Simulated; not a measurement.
# Changing one interface of ZrN/WS2/TaN

Aim: how does a layer inserted at one face change the conductance of ZrN/WS2/TaN? The lower electrode is ZrN rock salt(111), the upper one TaN rock salt(111); the barrier is WS2 3R layers (two layers in the relaxed core). In the first transport cell, after relaxation, the nearest pair of electrode and barrier is N–S at 3.37 Å, at a slant, too long for a bond, at the lower face and Ta–S at 2.66 Å, at a slant, at the upper one. A gap without bonds adds to the barrier. Added layers are forced onto the same net, whatever their own spacing. All share a net of side 3.253 Å, which strains the lower electrode by +0.0 %, the upper one by +4.1 % and the barrier by +2.6 %, against typed lattice constants near PBE's. The first steps treat the bulk electrodes alone.

Method: PBE+D3(BJ) DFT, plane waves, PAW files, in the first sound run; inputs show where later runs differ.

**1. The structure**

It takes space group Fm-3m (No. 225, cubic). The conventional cell has a = 4.600 Å, b = 4.600 Å, c = 4.600 Å, α = 90.00°, β = 90.00°, γ = 90.00°. Zr has 6 N at 2.30 Å nearest. Nearest to N lie 6 Zr at 2.30 Å. Farther neighbours and most contacts between anions are not listed.

**2. Layer spacing of the electrode, electrode ZrN rock salt(111)**

The electrode is held to the junction's net and relaxed along the normal; its spacing is used for the ideal lead layers.

input.yaml reads:

```yaml
crystal:
  lattice:
    - [3.253, 0.0, 0.0]
    - [-1.6265, 2.8171806385, 0.0]
    - [0.0, 0.0, 7.9669042219]
  atoms:
    - { symbol: Zr, position: [0.0, 0.0, 0.0] }
    - { symbol: "N", position: [0.3333333333, 0.6666666667, 0.1666666667] }
    - { symbol: Zr, position: [0.6666666667, 0.3333333333, 0.3333333333] }
    - { symbol: "N", position: [0.0, 0.0, 0.5] }
    - { symbol: Zr, position: [0.3333333333, 0.6666666667, 0.6666666667] }
    - { symbol: "N", position: [0.6666666667, 0.3333333333, 0.8333333333] }
kpoints:
  mp_grid: { grid: [12, 12, 4] }
scf:
  occupations: { method: fermi_dirac, width: 0.1 }
  max_iter: 150
hamiltonian:
  xc: pbe
  dispersion: d3bj
relax:
  f_tol: 0.01
  max_steps: 40
  cell: { fix: [a, b, angles] }
```

Started as:

```
> dft run input.yaml --threads 4 --pin off --max-ram 10240MiB --backend cpu --events-out ev --progress --plain --runs-dir out
```

Numbers of over 12 decimals in the logs are rounded to 6 here.

What it wrote:

```text
Engine: dft, aarch64-unknown-linux-gnu
Pseudopotentials: kind: paw
Pseudopotential: Zr, paw, valence charge 12, recommended cutoff 420 eV (normal), Zr.paw
Pseudopotential: N, paw, valence charge 5, recommended cutoff 420 eV (normal), N.paw
Functional definition: PBE
  parameter kappa = 0.804
  parameter beta = 0.066725
  exchange = pbe_x(kappa = kappa, mu = beta*pi^2/3)
  correlation = pbe_c(beta = beta)
Crystal: 6 atoms, lattice volume = 73.011 Å³
Basis set: ecut = 420 eV, 1515 PW (Γ), exchange–correlation on 48×48×108 points (8 copies of the dense FFT grid, shifted against one another)
Bands: 32, of which v1, the nominal top of the filled ones, is band 26 counted from 1 (25 counted from 0)
Symmetry: 36 space group operations
Space group: R-3m (ITA 166), of the structure as read, at distance tolerance 4.2e-5 Å
k-points: 69 of 576
Non-local potential: Zr, projectors of the file, l = 0: 3, l = 1: 2, l = 2: 2, l = 3: 2
Non-local potential: N, projectors of the file, l = 0: 2, l = 1: 2, l = 2: 1
PAW form: soft (Blöchl's): semilocal exchange-correlation on the pseudo side does not see the compensation charge
PAW one-centre angular grid: Zr, 590 points (default); XC on 64 Gauss nodes
PAW one-centre angular grid: N, 110 points (default); XC on 64 Gauss nodes
Initial density: superposition of atomic densities (neutral atoms: chi_scale 0, normalization atom), corrected by the library's trained network
Initial wavefunctions: pseudopotential atomic-orbital guess
Functional: x = pbe(κ = 0.804, μ = 0.219515), c = pbe(β = 0.066725)
SCF iter   1: F=—  HF=-13716.500227 eV  |F-HF|=—  |Δ(HF+E_count)|=         —  Δρ=1.22e-3  dr2=1.19e-3  ethr=1.77e-3  ⟨swp⟩=4.6  Hψ=8368  notcnv=0
preconditioner: auto → Kerker (q_TF=auto, 2.570 Å⁻¹)  [metal: Δε(μ)=0.037 eV  Ē_g=17.380 eV  σ=0.100 eV  W_gap=0.09  n_scr=24 (ndim 8)  ℏωp=29.2 eV  f_vac=0.000  D(μ)=1.88/eV (n_scr^D=4)]
SCF iter   2: F=—  HF=-13716.498041 eV  |F-HF|=—  |Δ(HF+E_count)|=   2.19e-3  Δρ=4.34e-4  dr2=8.00e-5  ethr=2.34e-6  ⟨swp⟩=2.0  Hψ=4514  notcnv=0
SCF iter   3: F=—  HF=-13716.498103 eV  |F-HF|=—  |Δ(HF+E_count)|=   6.26e-5  Δρ=2.21e-4  dr2=2.21e-5  ethr=1.57e-7  ⟨swp⟩=2.1  Hψ=3201  notcnv=0
SCF iter   4: F=—  HF=-13716.498118 eV  |F-HF|=—  |Δ(HF+E_count)|=   1.45e-5  Δρ=3.71e-5  dr2=5.25e-7  ethr=4.34e-8  ⟨swp⟩=2.0  Hψ=3736  notcnv=0
SCF iter   5: F=—  HF=-13716.498118 eV  |F-HF|=—  |Δ(HF+E_count)|=   2.63e-7  Δρ=1.13e-5  dr2=1.02e-7  ethr=1.03e-9  ⟨swp⟩=2.0  Hψ=3887  notcnv=0
SCF iter   6: F=-13716.498118 eV  HF=-13716.498118 eV  |F-HF|=3.38e-10  |Δ(HF+E_count)|=   1.07e-8  Δρ=2.47e-6  dr2=2.98e-9  ethr=1.96e-10  ⟨swp⟩=3.7  Hψ=6163  notcnv=0
SCF 1 converged in 6 iterations: F = -13716.498118 eV  dr2 = 2.98e-9
  greatest PAW one-centre occupation: 0.995 electrons in one spin orbital (limit 2), on the Zr atom at site 4 (counted from 0), in its partial waves of l = 0
relax step   1: F+E_penalty+E_count = -13716.49811815 eV  Δ(F+E_penalty+E_count) = +0.000e0 eV  max|allowed force component| = 8.249e-27 eV/Å  Δτ_max = 0.0000 Å  P = -6.647 GPa  Ω = 73.011 Å³  fix = [a, b, alpha, beta, gamma]  reactions: a -6.628, b -6.628 GPa  (6 SCF iters, dr2 threshold 1.00e-7 eV, accepted)
Crystal: 6 atoms, lattice volume = 70.590 Å³
Basis set: ecut = 420 eV, 1369 PW (Γ), exchange–correlation on 48×48×108 points (8 copies of the dense FFT grid, shifted against one another)
Initial density: handed on by an earlier stage of this run
Initial wavefunctions: those handed on with the density
iter 1 solved again at ethr=4.01e-5 eV; its pass at ethr=3.10e-3 eV (dr2=2.05e-2 eV) is discarded
SCF iter   1: F=—  HF=-13716.504869 eV  |F-HF|=—  |Δ(HF+E_count)|=         —  Δρ=5.34e-3  dr2=2.08e-2  ethr=4.01e-5  ⟨swp⟩=1.3  Hψ=12117  notcnv=0
preconditioner: auto → Kerker (q_TF=auto, 2.584 Å⁻¹)  [metal: Δε(μ)=0.016 eV  Ē_g=17.520 eV  σ=0.100 eV  W_gap=0.04  n_scr=24 (ndim 8)  ℏωp=29.6 eV  f_vac=0.000  D(μ)=1.75/eV (n_scr^D=4)]
SCF iter   2: F=—  HF=-13716.500187 eV  |F-HF|=—  |Δ(HF+E_count)|=   4.68e-3  Δρ=1.42e-3  dr2=1.15e-3  ethr=4.01e-5  ⟨swp⟩=2.0  Hψ=3094  notcnv=0
SCF iter   3: F=—  HF=-13716.499992 eV  |F-HF|=—  |Δ(HF+E_count)|=   1.95e-4  Δρ=8.17e-4  dr2=4.20e-4  ethr=2.25e-6  ⟨swp⟩=1.0  Hψ=2208  notcnv=0
SCF iter   4: F=—  HF=-13716.499902 eV  |F-HF|=—  |Δ(HF+E_count)|=   8.98e-5  Δρ=1.15e-4  dr2=6.19e-6  ethr=8.23e-7  ⟨swp⟩=3.0  Hψ=4132  notcnv=0
SCF iter   5: F=-13716.499904 eV  HF=-13716.499904 eV  |F-HF|=3.98e-8  |Δ(HF+E_count)|=   1.09e-6  Δρ=1.73e-5  dr2=1.55e-7  ethr=1.18e-9  ⟨swp⟩=4.0  Hψ=7838  notcnv=0
SCF 2 converged in 5 iterations: F = -13716.499904 eV  dr2 = 1.55e-7
  greatest PAW one-centre occupation: 0.996 electrons in one spin orbital (limit 2), on the Zr atom at site 4 (counted from 0), in its partial waves of l = 0
relax step   2: F+E_penalty+E_count = -13716.49990359 eV  Δ(F+E_penalty+E_count) = -1.785e-3 eV  max|allowed force component| = 3.556e-27 eV/Å  Δτ_max = 0.0000 Å  P = +1.908 GPa  Ω = 70.590 Å³  energy of the carried Pulay correction = +5.563e-3 eV  fix = [a, b, alpha, beta, gamma]  (5 SCF iters, dr2 threshold 6.00e-7 eV, rejected (line search))
Crystal: 6 atoms, lattice volume = 71.870 Å³
Basis set: ecut = 420 eV, 1395 PW (Γ), exchange–correlation on 48×48×108 points (8 copies of the dense FFT grid, shifted against one another)
iter 1 solved again at ethr=1.25e-5 eV; its pass at ethr=3.10e-3 eV (dr2=6.39e-3 eV) is discarded
SCF iter   1: F=—  HF=-13716.527123 eV  |F-HF|=—  |Δ(HF+E_count)|=         —  Δρ=2.95e-3  dr2=6.55e-3  ethr=1.25e-5  ⟨swp⟩=1.2  Hψ=11198  notcnv=0
preconditioner: auto → Kerker (q_TF=auto, 2.577 Å⁻¹)  [metal: Δε(μ)=0.040 eV  Ē_g=17.430 eV  σ=0.100 eV  W_gap=0.10  n_scr=24 (ndim 8)  ℏωp=29.4 eV  f_vac=0.000  D(μ)=1.81/eV (n_scr^D=4)]
SCF iter   2: F=—  HF=-13716.525667 eV  |F-HF|=—  |Δ(HF+E_count)|=   1.46e-3  Δρ=7.67e-4  dr2=3.34e-4  ethr=1.25e-5  ⟨swp⟩=2.0  Hψ=3093  notcnv=0
SCF iter   3: F=—  HF=-13716.525613 eV  |F-HF|=—  |Δ(HF+E_count)|=   5.42e-5  Δρ=4.44e-4  dr2=1.26e-4  ethr=6.54e-7  ⟨swp⟩=1.0  Hψ=2208  notcnv=0
SCF iter   4: F=—  HF=-13716.525580 eV  |F-HF|=—  |Δ(HF+E_count)|=   3.25e-5  Δρ=6.08e-5  dr2=1.82e-6  ethr=2.46e-7  ⟨swp⟩=2.9  Hψ=4064  notcnv=0
SCF iter   5: F=—  HF=-13716.525588 eV  |F-HF|=—  |Δ(HF+E_count)|=   7.73e-6  Δρ=8.52e-6  dr2=4.14e-8  ethr=3.58e-9  ⟨swp⟩=2.0  Hψ=3336  notcnv=0
SCF iter   6: F=—  HF=-13716.525588 eV  |F-HF|=—  |Δ(HF+E_count)|=   1.85e-8  Δρ=2.58e-6  dr2=3.15e-9  ethr=8.13e-11  ⟨swp⟩=2.2  Hψ=3911  notcnv=0
SCF iter   7: F=-13716.525588 eV  HF=-13716.525588 eV  |F-HF|=1.46e-11  |Δ(HF+E_count)|=   1.39e-9  Δρ=2.68e-7  dr2=3.10e-11  ethr=1.00e-12  ⟨swp⟩=3.1  Hψ=9213  notcnv=0
SCF 3 converged in 7 iterations: F = -13716.525588 eV  dr2 = 3.10e-11
relax step   3: F+E_penalty+E_count = -13716.52558817 eV  Δ(F+E_penalty+E_count) = -2.747e-2 eV  max|allowed force component| = 6.176e-29 eV/Å  Δτ_max = 0.0000 Å  P = -2.795 GPa  Ω = 71.870 Å³  energy of the carried Pulay correction = +2.599e-3 eV  fix = [a, b, alpha, beta, gamma]  reactions: a -4.076, b -4.076 GPa  (7 SCF iters, accepted)
[...]
relax step   4: F+E_penalty+E_count = -13716.52571253 eV  Δ(F+E_penalty+E_count) = -1.244e-4 eV  max|allowed force component| = 2.890e-27 eV/Å  Δτ_max = 0.0000 Å  P = -2.650 GPa  Ω = 71.829 Å³  energy of the carried Pulay correction = +2.694e-3 eV  fix = [a, b, alpha, beta, gamma]  reactions: a -3.978, b -3.978 GPa  (3 SCF iters, dr2 threshold 1.37e-7 eV, accepted)
[...]
relax step   5: F+E_penalty+E_count = -13716.52336883 eV  Δ(F+E_penalty+E_count) = +2.344e-3 eV  max|allowed force component| = 1.405e-28 eV/Å  Δτ_max = 0.0000 Å  P = -2.701 GPa  Ω = 71.829 Å³  fix = [a, b, alpha, beta, gamma]  reactions: a -4.008, b -4.008 GPa  stress off target by 8.50e-2 GPa on what of the cell is left free  SCF on the basis re-selected at this cell (its energy is not comparable with the rows above)  (5 SCF iters)
[...]
relax step   6: F+E_penalty+E_count = -13716.52340663 eV  Δ(F+E_penalty+E_count) = -3.780e-5 eV  max|allowed force component| = 8.146e-27 eV/Å  Δτ_max = 0.0000 Å  P = -2.649 GPa  Ω = 71.814 Å³  energy of the carried Pulay correction = +3.395e-5 eV  fix = [a, b, alpha, beta, gamma]  reactions: a -3.974, b -3.974 GPa  (3 SCF iters, dr2 threshold 1.81e-8 eV, accepted)
iter 1 solved again at ethr=3.75e-8 eV; its pass at ethr=3.10e-3 eV (dr2=1.91e-5 eV) is discarded
SCF iter   1: F=—  HF=-13716.523380 eV  |F-HF|=—  |Δ(HF+E_count)|=         —  Δρ=5.06e-6  dr2=1.60e-8  ethr=3.75e-8  ⟨swp⟩=3.1  Hψ=15059  notcnv=0
SCF iter   2: F=—  HF=-13716.523387 eV  |F-HF|=—  |Δ(HF+E_count)|=   6.62e-6  Δρ=3.25e-6  dr2=7.29e-9  ethr=3.15e-11  ⟨swp⟩=2.0  Hψ=3773  notcnv=0
SCF iter   3: F=—  HF=-13716.523387 eV  |F-HF|=—  |Δ(HF+E_count)|=   1.78e-9  Δρ=9.86e-7  dr2=5.77e-10  ethr=1.43e-11  ⟨swp⟩=2.6  Hψ=3536  notcnv=0
SCF iter   4: F=-13716.523387 eV  HF=-13716.523387 eV  |F-HF|=2.36e-11  |Δ(HF+E_count)|=  7.64e-11  Δρ=4.44e-7  dr2=4.76e-11  ethr=1.00e-12  ⟨swp⟩=3.0  Hψ=8633  notcnv=0
SCF 7 converged in 4 iterations: F = -13716.523387 eV  dr2 = 4.76e-11
relax step   7: F+E_penalty+E_count = -13716.52338671 eV  Δ(F+E_penalty+E_count) = +1.993e-5 eV  max|allowed force component| = 2.431e-28 eV/Å  Δτ_max = 0.0000 Å  P = -2.650 GPa  Ω = 71.814 Å³  fix = [a, b, alpha, beta, gamma]  reactions: a -3.974, b -3.974 GPa  stress off target by 5.91e-4 GPa on what of the cell is left free  SCF on the basis re-selected at this cell (its energy is not comparable with the rows above)  (4 SCF iters)
basis re-selected at this cell: Δ(F+E_penalty+E_count) = +1.993e-5 eV, ΔP = -0.000 GPa vs the last step (what re-selecting the basis moved, of the pressure what is left beyond the Pulay correction that the steps carried, after the strain that the cell walked since its last selection, with what the two solves' SCF thresholds leave and, on support functions, any second-order correction that the steps lacked; it is no m [...]
SCF converged after 4 iterations
Free energy (F): -13716.523387 eV
Harris-Foulkes:  -13716.523387 eV  (|F-HF|=2.36e-11)
Internal energy: -13716.462650 eV  (E = F + TS)
E sigma→0 (E₀):  -13716.493018 eV
Entropy (-TS):   -0.060736 eV (-10.123 meV/atom)
Fermi energy:    17.801545 eV
--- Per-component energies (eV) ---
  E_band       = -71.646595
  E_kinetic    = 1404.310436
  E_local      = -1857.141683  (includes V_loc(G=0)·N_el)
  E_nonlocal   = 369.566050
  E_hartree    = 559.805664
  E_xc         = -673.340603
  E_vxc        = -812.964973  (∫ρ·V_xc dr)
  E_paw        = -9241.413446  (= ΣΔE_a)
  E_vpaw       = -295.028089  (= ΣTr[D̂ρ^β])
  E_aug_tail   = 0.000352  (compensation charges beyond the density's cutoff)
  E_ewald      = -4275.675098
  E_disp       = -2.574321  (pairwise vdW)
  E_smearing   = -0.060736  (= −TS)
  E_closure    = -0.000000  (closes the sum)
  Σ components = -13716.523387   (vs F -13716.523387, Δ=0.00e0)
--- Forces (eV/Å), atoms counted from 1 ---
  atom   1  Zr     0.00000000    -0.00000000    -0.00000000
  atom   2  N      0.00000000     0.00000000     0.00000000
  atom   3  Zr    -0.00000000     0.00000000     0.00000000
  atom   4  N     -0.00000000     0.00000000     0.00000000
  atom   5  Zr     0.00000000     0.00000000     0.00000000
  atom   6  N      0.00000000    -0.00000000     0.00000000
  max |Σ_I F_I| component: 2.01e-28 eV/Å
--- Stress (GPa, compression-positive) ---
       -3.974149      -0.000000       0.000000
       -0.000000      -3.974149       0.000000
        0.000000       0.000000      -0.000591
  P = ⅓ Tr σ = -2.6496 GPa (-26.496 kbar)
--- Relaxed structure (5 steps of the walk, 4 accepted, 2 SCFs on fresh bases) ---
  F+E_penalty+E_count = -13716.52338671 eV   max|allowed force component| = 2.431e-28 eV/Å   (the final SCF, on the basis selected at the relaxed cell)
  cell:  # Å, volume = 71.8139 Å³
    - [3.253000, 0, 0]
    - [-1.626500, 2.817181, 0]
    - [0, 0, 7.836275]
  atoms:
    - { symbol: Zr, position: [0, 0, 0] }
    - { symbol: N, position: [0.333333, 0.666667, 0.166667] }
    - { symbol: Zr, position: [0.666667, 0.333333, 0.333333] }
    - { symbol: N, position: [0, 0, 0.500000] }
    - { symbol: Zr, position: [0.333333, 0.666667, 0.666667] }
    - { symbol: N, position: [0.666667, 0.333333, 0.833333] }
```

The job ended after 12 s (4 threads of Arm Neoverse V2, shared host; peak memory 0.47 GiB; 46 s of CPU time).

This run has no spin polarisation although its electron count is odd.

The steps of the relaxation:

```
step  energy less that of the first step (eV)  largest force component (eV/Å)  pressure (GPa)  volume (Å³)
   1                                   0.0000                          0.0000           -6.65        73.01
   2                                  -0.0018                          0.0000            1.91        70.59
   3                                  -0.0275                          0.0000           -2.80        71.87
   4                                  -0.0276                          0.0000           -2.65        71.83
  5*                                  -0.0253                          0.0000           -2.70        71.83
   6                                  -0.0253                          0.0000           -2.65        71.81
  7*                                  -0.0253                          0.0000           -2.65        71.81
```

Relaxation steps marked * repeat the geometry before them on a plane-wave basis chosen anew for their cell, so energy and pressure can jump there. Relaxation step 2 was tried and not accepted.

The run keeps the 36 symmetry operations that it works with, so distortions that break them were not tested.

```
     cell as run  before  after  change
           a (Å)   3.253  3.253  -0.0 %
           b (Å)   3.253  3.253  -0.0 %
           c (Å)   7.967  7.836  -1.6 %
volume (Å³/atom)   12.17  11.97  -1.6 %
```

Final coordinates:

```xyz
6
Lattice="3.2530 0.0000 0.0000 -1.6265 2.8172 0.0000 0.0000 0.0000 7.8363" Properties=species:S:1:pos:R:3 pbc="T T T"
Zr    0.0000    0.0000    0.0000
N     0.0000    1.8781    1.3060
Zr    1.6265    0.9391    2.6121
N     0.0000    0.0000    3.9181
Zr    0.0000    1.8781    5.2242
N     1.6265    0.9391    6.5302
```

Numbers from this step:

```
free energy  : -13716.5234 eV
Fermi energy : 17.80 eV
pressure     : -2.650 GPa
```

(Part 1 of 9 ends here.)

[Logs are printed without paths, hosts, clocks, repeated set-up lines and the standing remarks that a program may print on its own settings, such as how far it seeks lower states.]

[Hosts, paths, dates, database ids (printed as entryN), source tags and the programs' standing remarks are cut or masked in the printed files.]
